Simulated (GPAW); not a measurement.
## CO/W(110): work function by functional and basis

Wanted: work functions and dipole of CO/W(110), with the cost of each level.

Calculated with GPAW 26.7.0; GPAW, PAW setups; slab in vacuum, relaxation, in the first sound run; inputs show where later runs differ.

Report form: the programs' logs are mostly left out.

## (1) The starting structure

The cell holds 6 atoms: 4 W, 1 C and 1 O. Cell: a = 2.737 Å, b = 2.737 Å, c = 25.695 Å, α = 90.0°, β = 90.0°, γ = 70.5°. Vacuum lies along c.

As a file:

```cif
data_structure
_symmetry_space_group_name_H-M 'P 1'
_symmetry_Int_Tables_number 1
_cell_length_a 2.7366
_cell_length_b 2.7366
_cell_length_c 25.6952
_cell_angle_alpha 90.000
_cell_angle_beta 90.000
_cell_angle_gamma 70.529
_cell_volume 181.43
loop_
_atom_site_label
_atom_site_type_symbol
_atom_site_fract_x
_atom_site_fract_y
_atom_site_fract_z
_atom_site_occupancy
W1 W 0.00000 0.00000 0.31134 1
W2 W 0.50000 0.50000 0.39830 1
W3 W 0.00000 0.00000 0.48526 1
W4 W 0.50000 0.50000 0.57222 1
C5 C 0.84000 0.84000 0.64351 1
O6 O 0.84000 0.84000 0.68866 1
```

## (2) Relaxing the atoms

The atoms are relaxed first, since the surface dipole, and with it the work function, follows the positions of the outer layers. The lowest 2 atoms are held at bulk positions and keep their forces.

run.py reads:

```python
import json
import numpy as np
from ase import Atoms
from ase.constraints import FixAtoms
from ase.optimize import BFGS
from gpaw import GPAW, PW

slab = Atoms(
    ['W', 'W', 'W', 'W', 'C', 'O'],
    positions=[
        [0.00000, 0.00000, 8.00000],
        [2.23446, -0.00000, 10.23446],
        [0.00000, 0.00000, 12.46891],
        [2.23446, -0.00000, 14.70337],
        [3.75389, -0.00000, 16.53524],
        [3.75389, -0.00000, 17.69524]],
    cell=[[2.23446, -1.58, 0.0], [2.23446, 1.58, 0.0], [0.0, 0.0, 25.69524]],
    pbc=[True, True, False])

slab.calc = GPAW(mode=PW(500), xc='PBE', kpts={'size': (12, 12, 1), 'gamma': True},
                 occupations={'name': 'fermi-dirac', 'width': 0.1}, nbands='160%',
                 convergence={'density': 1e-05}, maxiter=200,
                 poissonsolver={'dipolelayer': 'xy'},
                 symmetry={'tolerance': 1e-3, 'extra_ids': [1, 1, 0, 0, 0, 0]}, txt='slab.txt')
result = {}
slab.set_constraint(FixAtoms([0, 1]))
path = []
opt = BFGS(slab, maxstep=0.2)
opt.attach(lambda: path.append((slab.get_potential_energy(), slab.positions.tolist(), slab.get_forces().tolist())))
result['relaxed'] = bool(opt.run(fmax=0.03, steps=40))
result['path'] = path
energy = slab.get_potential_energy()
fermi = slab.calc.get_fermi_level()
v = slab.calc.get_electrostatic_potential().mean((0, 1)) - fermi
n = slab.calc.get_pseudo_density().mean((0, 1))
L = slab.cell[2, 2]
z = np.arange(len(v)) * L / len(v)
low, high = slab.positions[:, 2].min(), slab.positions[:, 2].max()
below, above = np.interp([low - 5.8, high + 5.8], z, v)
slopes = [np.interp(x, z, np.gradient(v, z)) for x in (low - 5.8, high + 5.8)]
eps = np.array([[slab.calc.get_eigenvalues(k, s) for k in range(len(slab.calc.get_ibz_k_points()))]
                for s in range(slab.calc.get_number_of_spins())]) - fermi
top, bottom = eps[eps < 0].max(), eps[eps > 0].min()
dipole = slab.get_dipole_moment()[2]
print(f'energy {energy:.4f} eV, Fermi level {fermi:.4f} eV, dipole {dipole:.5f} e A')
print(f'potential 5.8 A off the faces, from the Fermi level: lower {below:.4f} eV, upper {above:.4f} eV')
print(f'slope of the potential there: lower {slopes[0]:.5f}, upper {slopes[1]:.5f} eV/A')
print(f'nearest levels on the mesh: {top:.4f} and {bottom:.4f} eV')
print('magnetic moment', round(slab.get_magnetic_moment(), 3))
result.update(energy=energy, fermi=fermi, dipole=dipole, below=below, above=above, slopes=slopes, edges=[top, bottom],
              z=z.tolist(), v=v.tolist(), n=n.tolist(), positions=slab.positions.tolist(),
              forces=slab.get_forces(apply_constraint=False).tolist(), moments=slab.get_magnetic_moments().tolist())
json.dump(result, open('result.json', 'w'))
```

On the command line:

```sh
OMP_NUM_THREADS=1 OPENBLAS_NUM_THREADS=1 python run.py
```

The job ended after 2.3 h (1 thread of Arm Neoverse V1, shared host; peak memory 0.42 GiB).

The steps of the relaxation (22 of 30):

```tsv
step	energy less that of the first step (eV)	largest force (eV/Å)
1	0.0000	2.8153
2	-0.0591	3.2837
4	-0.3242	1.2481
5	-0.3528	0.8091
7	-0.4186	0.6379
8	-0.4268	0.5628
9	-0.4513	0.3769
11	-0.4616	0.2635
12	-0.4692	0.2737
13	-0.4766	0.2150
15	-0.4813	0.1531
16	-0.4848	0.2361
18	-0.5022	0.4557
19	-0.5117	0.3958
20	-0.5177	0.2674
22	-0.5245	0.2163
23	-0.5252	0.3515
24	-0.5300	0.1936
26	-0.5317	0.0373
27	-0.5318	0.0362
29	-0.5324	0.0422
30	-0.5326	0.0276
```

The atoms that moved most (Å):

```tsv
atom	dx	dy	dz	length
C5	-0.777	0.000	0.146	0.791
O6	-0.611	0.000	0.137	0.626
W4	-0.001	0.000	0.081	0.081
W3	0.000	0.000	0.037	0.037
```

The relaxed structure:

```xyz
6
Lattice="2.2345 -1.5800 0.0000 2.2345 1.5800 0.0000 0.0000 0.0000 25.6952" Properties=species:S:1:pos:R:3
W     0.0000    0.0000    8.0000
W     2.2345    0.0000   10.2345
W     0.0005    0.0000   12.5061
W     2.2336    0.0000   14.7840
C     2.9767    0.0000   16.6816
O     3.1428    0.0000   17.8324
```

Numbers from this step:

| Item | Value |
| --- | --- |
| dipole along the normal | -0.07784 e·Å |
| levels nearest the Fermi level on the mesh | -0.008545, 0.04087 eV from the Fermi level |
| upper work function | 6.883 eV |
| lower work function | 4.885 eV |

The electrostatic potential energy of an electron (without an applied field's), less the Fermi level, planar mean oscillates, so the rows of the table below give means over windows of 2.24 Å about each position, cut where the curve ends. Its maxima inside the range that stand out by 2 % of the span (Å: eV): 9.1: -2.74, 11.3: -2.55, 13.6: -2.33, 16.0: -0.712, 17.3: -1.31. Its minima: 8.0: -29.3, 10.3: -29.7, 12.5: -29.5, 14.8: -29.5, 16.7: -12.1, 17.8: -9.51.

The electrostatic potential energy of an electron (without an applied field's), less the Fermi level, planar mean by z; means over each step:

z (Å), electrostatic potential energy of an electron (without an applied field's), less the Fermi level, planar mean (eV) and a bar from the least value:
```
     1.12        5.0 ###########################
     3.36        4.9 ###########################
     5.60        4.3 ##########################
     7.84      -13.9 #
    10.08      -14.7 
    12.32      -14.5 
    14.56      -14.4 
    16.80       -5.2 #############
    19.04        4.8 ###########################
    21.28        6.9 ##############################
    23.52        6.9 ##############################
```

The pseudo valence density, planar mean by z:

```tsv
z (Å)	pseudo valence density, planar mean (e/Å³)
4.0	1.5e-4
4.5	5.2e-4
5.0	0.00175
5.5	0.00584
6.0	0.0197
6.5	0.0615
7.0	0.205
7.5	0.792
8.0	1.86
8.5	0.805
9.0	0.371
9.5	0.486
10.0	1.45
10.5	1.39
11.0	0.463
11.5	0.355
12.0	0.774
12.5	1.79
13.0	0.816
13.5	0.353
14.0	0.448
14.5	1.33
15.0	1.50
15.5	0.467
16.0	0.342
16.5	0.431
17.0	0.447
17.5	0.707
18.0	0.830
18.5	0.192
19.0	0.0237
19.5	0.00297
20.0	3.5e-4
20.5	5.0e-5
```

The relaxation lowered the energy of the cell by 0.533 eV (energies extrapolated to zero smearing; the optimiser's log prints free energies). The largest force left on a free atom is 0.028 eV/Å.

## (3) The slab's potential

The work function is the vacuum plateau of the electrostatic potential less the Fermi level; a dipole layer lets the two faces have plateaus of their own.

This step: GPAW, PAW setups; slab in vacuum (GPAW 26.7.0).

run.py: that of step 2 with these lines changed.

```diff
@@ -3,4 +3,2 @@
 from ase import Atoms
-from ase.constraints import FixAtoms
-from ase.optimize import BFGS
 from gpaw import GPAW, PW
@@ -12,6 +10,6 @@
         [2.23446, -0.00000, 10.23446],
-        [0.00000, 0.00000, 12.46891],
-        [2.23446, -0.00000, 14.70337],
-        [3.75389, -0.00000, 16.53524],
-        [3.75389, -0.00000, 17.69524]],
+        [0.00049, -0.00000, 12.50608],
+        [2.23364, -0.00000, 14.78398],
+        [2.97670, 0.00000, 16.68159],
+        [3.14277, -0.00000, 17.83236]],
     cell=[[2.23446, -1.58, 0.0], [2.23446, 1.58, 0.0], [0.0, 0.0, 25.69524]],
@@ -23,10 +21,4 @@
                  poissonsolver={'dipolelayer': 'xy'},
-                 symmetry={'tolerance': 1e-3, 'extra_ids': [1, 1, 0, 0, 0, 0]}, txt='slab.txt')
+                 symmetry={'tolerance': 1e-3}, txt='slab.txt')
 result = {}
-slab.set_constraint(FixAtoms([0, 1]))
-path = []
-opt = BFGS(slab, maxstep=0.2)
-opt.attach(lambda: path.append((slab.get_potential_energy(), slab.positions.tolist(), slab.get_forces().tolist())))
-result['relaxed'] = bool(opt.run(fmax=0.03, steps=40))
-result['path'] = path
 energy = slab.get_potential_energy()
```

Wall time 5.1 min (1 thread); peak memory 0.41 GiB.

Numbers from this step:

- dipole along the normal: -0.07795 e·Å
- levels nearest the Fermi level on the mesh: -0.008647, 0.04096 eV from the Fermi level

The electrostatic potential energy of an electron (without an applied field's), less the Fermi level, planar mean oscillates, so the rows of the table below give means over windows of 2.24 Å about each position, cut where the curve ends. Its maxima inside the range that stand out by 2 % of the span (Å: eV): 9.1: -2.75, 11.3: -2.55, 13.6: -2.32, 16.0: -0.712, 17.3: -1.31. Its minima: 8.0: -29.3, 10.3: -29.7, 12.5: -29.5, 14.8: -29.4, 16.7: -12.1, 17.8: -9.51.

Electrostatic potential energy of an electron (without an applied field's), less the Fermi level, planar mean against z; means over each step:

```tsv
z (Å)	electrostatic potential energy of an electron (without an applied field's), less the Fermi level, planar mean (eV)
1.12	4.97
3.36	4.88
5.60	4.26
7.84	-13.9
10.08	-14.7
12.32	-14.5
14.56	-14.4
16.80	-5.24
19.04	4.79
21.28	6.88
23.52	6.88
```

The pseudo valence density, planar mean oscillates, so the rows of the table below give means over windows of 2.28 Å about each position, cut where the curve ends. Its maxima inside the range that stand out by 2 % of the span (Å: e/Å³): 8.0: 1.86, 10.3: 1.84, 12.6: 1.83, 14.8: 1.83, 17.9: 0.941. Its minima: 9.1: 0.355, 11.4: 0.337, 13.7: 0.336, 15.8: 0.324.

Pseudo valence density, planar mean against z; means over each step:

```tsv
z (Å)	pseudo valence density, planar mean (e/Å³)
3.42	1.1e-4
5.70	0.0256
7.98	0.845
10.26	0.873
12.54	0.870
14.82	0.861
17.10	0.565
19.38	0.0598
21.66	6.0e-6
```

Force by atom:

```tsv
atom	x (eV/Å)	y (eV/Å)	z (eV/Å)	size
W1	-0.001	0.000	0.397	0.397
W2	0.022	0.000	-0.267	0.267
W3	0.002	0.000	-0.001	0.002
W4	-0.020	0.000	-0.018	0.027
C5	0.000	0.000	-0.005	0.005
O6	-0.004	0.000	-0.028	0.028
```

The potential is flat to 4.7e-4 eV/Å where it is read, so the vacuum is wide enough.

## (4) Self-consistent run: xc = "vdW-DF2"

The same geometry under vdW-DF2, to see how far the functional moves the levels against the vacuum (the van der Waals functionals take revPBE setups).

run.py: that of step 3 with these lines changed.

```diff
@@ -17,3 +17,3 @@
 
-slab.calc = GPAW(mode=PW(500), xc='PBE', kpts={'size': (12, 12, 1), 'gamma': True},
+slab.calc = GPAW(mode=PW(500), xc='vdW-DF2', kpts={'size': (12, 12, 1), 'gamma': True},
                  occupations={'name': 'fermi-dirac', 'width': 0.1}, nbands='160%',
```

The job ended after 14 min (1 thread; peak memory 0.56 GiB).

Numbers from this step:

```
dipole along the normal                    : -0.08806 e·Å
levels nearest the Fermi level on the mesh : -0.03057, 0.03197 eV from the Fermi level
upper work function                        : 7.393 eV
lower work function                        : 5.136 eV
```

Table of electrostatic potential energy of an electron (without an applied field's), less the Fermi level, planar mean by z:

```tsv
z (Å)	electrostatic potential energy of an electron (without an applied field's), less the Fermi level, planar mean (eV)
0.0	6.26
0.5	5.14
1.0	5.14
1.5	5.14
2.0	5.14
2.5	5.14
3.0	5.13
3.5	5.13
4.0	5.13
4.5	5.11
5.0	5.05
5.5	4.89
6.0	4.39
6.5	2.87
7.0	-1.70
7.5	-15.1
8.0	-29.5
8.5	-15.4
9.0	-3.55
9.5	-7.95
10.0	-25.9
10.5	-24.7
11.0	-7.15
11.5	-3.37
12.0	-15.3
12.5	-29.7
13.0	-15.7
13.5	-3.29
14.0	-6.52
14.5	-23.8
15.0	-26.1
15.5	-8.05
16.0	-0.975
16.5	-9.13
17.0	-5.48
17.5	-3.08
18.0	-5.64
18.5	5.37
19.0	7.13
19.5	7.35
20.0	7.38
20.5	7.39
21.0	7.39
21.5	7.39
22.0	7.39
22.5	7.39
23.0	7.39
23.5	7.39
24.0	7.39
24.5	7.39
25.0	7.39
25.5	6.89
```

The pseudo valence density, planar mean oscillates, so the rows of the table below give means over windows of 2.28 Å about each position, cut where the curve ends. Its maxima inside the range that stand out by 2 % of the span (Å: e/Å³): 8.0: 1.86, 10.3: 1.84, 12.6: 1.83, 14.8: 1.83, 16.4: 0.448, 17.9: 0.948. Its minima: 9.1: 0.352, 11.4: 0.334, 13.7: 0.333, 15.8: 0.316, 16.7: 0.409.

Pseudo valence density, planar mean against z; means over each step:

```tsv
z (Å)	pseudo valence density, planar mean (e/Å³)
3.42	1.7e-4
5.70	0.0260
7.98	0.844
10.26	0.873
12.54	0.870
14.82	0.860
17.10	0.566
19.38	0.0600
21.66	8.6e-6
```

Force by atom:

```tsv
atom	x (eV/Å)	y (eV/Å)	z (eV/Å)	size
W1	-0.001	0.000	-0.479	0.479
W2	0.023	0.000	-0.235	0.236
W3	0.001	0.000	0.020	0.020
W4	-0.065	0.000	0.128	0.144
C5	0.052	0.000	0.473	0.476
O6	-0.011	0.000	-0.633	0.633
```

The upper face's work function is 7.393 eV, against 6.883 eV in the first plane-wave PBE run at this geometry.

## (5) Self-consistent run: xc = "revPBE"

The same geometry under revPBE, to see how far the functional moves the levels against the vacuum.

run.py: that of step 4 with these lines changed.

```diff
@@ -17,3 +17,3 @@
 
-slab.calc = GPAW(mode=PW(500), xc='vdW-DF2', kpts={'size': (12, 12, 1), 'gamma': True},
+slab.calc = GPAW(mode=PW(500), xc='revPBE', kpts={'size': (12, 12, 1), 'gamma': True},
                  occupations={'name': 'fermi-dirac', 'width': 0.1}, nbands='160%',
```

Elapsed: 5.3 min, on 1 thread; peak memory 0.41 GiB.

Numbers from this step:

```
dipole along the normal                    : -0.07694 e·Å
levels nearest the Fermi level on the mesh : -0.005246, 0.04168 eV from the Fermi level
upper work function                        : 6.745 eV
lower work function                        : 4.773 eV
```

The upper face's work function is 6.745 eV, against 6.883 eV in the first plane-wave PBE run at this geometry.

## (6) Self-consistent run: xc = "LDA"

The same geometry under LDA, to see how far the functional moves the levels against the vacuum.

run.py: that of step 5 with these lines changed.

```diff
@@ -17,3 +17,3 @@
 
-slab.calc = GPAW(mode=PW(500), xc='revPBE', kpts={'size': (12, 12, 1), 'gamma': True},
+slab.calc = GPAW(mode=PW(500), xc='LDA', kpts={'size': (12, 12, 1), 'gamma': True},
                  occupations={'name': 'fermi-dirac', 'width': 0.1}, nbands='160%',
```

Run time: 5.3 min. Hardware: 1 thread; peak memory 0.41 GiB.

This step gave:

* dipole along the normal: -0.08113 e·Å
* levels nearest the Fermi level on the mesh: -0.02159, 0.02267 eV from the Fermi level
* upper work function: 7.227 eV
* lower work function: 5.147 eV

The electrostatic potential energy of an electron (without an applied field's), less the Fermi level, planar mean oscillates, so the rows of the table below give means over windows of 2.24 Å about each position, cut where the curve ends. Its maxima inside the range that stand out by 2 % of the span (Å: eV): 9.1: -2.40, 11.3: -2.21, 13.6: -1.98, 16.0: -0.410, 17.3: -1.03, 25.1: 7.23. Its minima: 8.0: -29.0, 10.3: -29.3, 12.5: -29.2, 14.8: -29.1, 16.7: -11.8, 17.8: -9.25.

Electrostatic potential energy of an electron (without an applied field's), less the Fermi level, planar mean against z; means over each step:

```tsv
z (Å)	electrostatic potential energy of an electron (without an applied field's), less the Fermi level, planar mean (eV)
1.12	5.23
3.36	5.14
5.60	4.53
7.84	-13.5
10.08	-14.3
12.32	-14.1
14.56	-14.0
16.80	-4.95
19.04	5.11
21.28	7.23
23.52	7.23
```

The upper face's work function is 7.227 eV, against 6.883 eV in the first plane-wave PBE run at this geometry.

## (7) Self-consistent run: xc = "RPBE"

The same geometry under RPBE, to see how far the functional moves the levels against the vacuum.

run.py: that of step 6 with these lines changed.

```diff
@@ -17,3 +17,3 @@
 
-slab.calc = GPAW(mode=PW(500), xc='LDA', kpts={'size': (12, 12, 1), 'gamma': True},
+slab.calc = GPAW(mode=PW(500), xc='RPBE', kpts={'size': (12, 12, 1), 'gamma': True},
                  occupations={'name': 'fermi-dirac', 'width': 0.1}, nbands='160%',
```

Run time: 5.1 min. Hardware: 1 thread; peak memory 0.41 GiB.

Numbers from this step:

* dipole along the normal: -0.07744 e·Å
* levels nearest the Fermi level on the mesh: -0.003816, 0.04213 eV from the Fermi level
* upper work function: 6.741 eV
* lower work function: 4.756 eV

The electrostatic potential energy of an electron (without an applied field's), less the Fermi level, planar mean oscillates, so the rows of the table below give means over windows of 2.24 Å about each position, cut where the curve ends. Its maxima inside the range that stand out by 2 % of the span (Å: eV): 9.1: -2.84, 11.3: -2.64, 13.6: -2.42, 16.0: -0.814, 17.3: -1.43. Its minima: 8.0: -29.4, 10.3: -29.8, 12.5: -29.6, 14.8: -29.5, 16.7: -12.2, 17.8: -9.64.

The electrostatic potential energy of an electron (without an applied field's), less the Fermi level, planar mean by z; means over each step:

```tsv
z (Å)	electrostatic potential energy of an electron (without an applied field's), less the Fermi level, planar mean (eV)
1.12	4.84
3.36	4.75
5.60	4.13
7.84	-14.0
10.08	-14.7
12.32	-14.6
14.56	-14.4
16.80	-5.36
19.04	4.65
21.28	6.74
23.52	6.74
```

The upper face's work function is 6.741 eV, against 6.883 eV in the first plane-wave PBE run at this geometry.

(Part 1 of 2 ends here.)

[Logs are printed without paths, hosts, clocks, repeated set-up lines and the standing remarks that a program may print on its own settings, such as how far it seeks lower states.]

[Hosts, paths, dates, database ids (printed as entryN), source tags and the programs' standing remarks are cut or masked in the printed files.]
